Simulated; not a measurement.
## 1T-SbSeBr under In2Se2, AB: gap against applied field, fitted and tested on a withheld row

System: 1T-SbSeBr under In2Se2, AB, 1 Br, 1 Sb, 3 Se and 2 In in the cell. Cell as run: a = 4.026, b = 4.026, c = 29.704 Å, angles 90.0, 90.0, 120.0°, 7 atoms. From the study “Stack of 1T-SbSeBr under In2Se2, shifted by a third of the diagonal in a perpendicular field”.

Method: plane-wave DFT, PBE-D3(BJ), built-in PAW; response to a field along the normal, atoms held. The program's warnings: xc potential rough in thin density. Semilocal functionals give gaps that are too small, and excitons are not included. The field series itself is without spin-orbit coupling.

The smaller of the gaps on the path and on the k-mesh, counted as 0 under 0.03 eV.

The table, with one value held back:

```
applied field (V/Å)  gap (eV)
               -0.3    1.0567
               -0.1         ?
                  0    1.0254
                0.1    0.9953
                0.5    0.8044
```

Fit the rows given and predict the gap at applied field = -0.1 V/Å.

**Law.** A field shifts band edges to first order where they sit on different layers and to second order through mixing, so the gap is fitted as a parabola in the field. In symbols, E_g = c0 + c1 F + c2 F², with gap in eV.

**Fit.** Least squares on 4 rows gives c0 = 1.02404, c1 = -0.233318 and c2 = -0.412417.

```
applied field (V/Å)  computed      fit  computed − fit
               -0.3    1.0567  1.05692        -0.00022
                  0    1.0254  1.02404         0.00136
                0.1    0.9953  0.99658        -0.00128
                0.5    0.8044  0.80428         0.00012
```

The linear term is -0.233 eV per V/Å and the quadratic one -0.412 eV per (V/Å)².

**Prediction.** At applied field = -0.1 V/Å the law predicts 1.04325 eV. The computed value is 1.0445 eV, 0.00125 above the prediction (0.1 % of it). The row lies between fitted rows, so this is an interpolation.

Wall times in the study that this comes from, which may hold more runs than are used here (PBE-D3(BJ), In2SbSe3Br, 7 atoms, k-mesh 12×12×1, cutoff 420 eV), all on 4 threads of AMD EPYC 7R13 (Zen 3), shared host:

| run | runs | wall time |
| --- | --- | --- |
| SCF, bands and DOS | 2 | 35 to 36 s each |
| SCF and bands | 3 | 23 to 24 s each |

[Logs are printed without paths, hosts, clocks, repeated set-up lines and the standing remarks that a program may print on its own settings, such as how far it seeks lower states.]

[Hosts, paths, dates, database ids (printed as entryN), source tags and the programs' standing remarks are cut or masked in the printed files.]

[Maps of the electrostatic potential energy from the program leave out the sawtooth potential of an applied field or a dipole correction, so their vacuum need not be flat; planar profiles and work functions include it.]
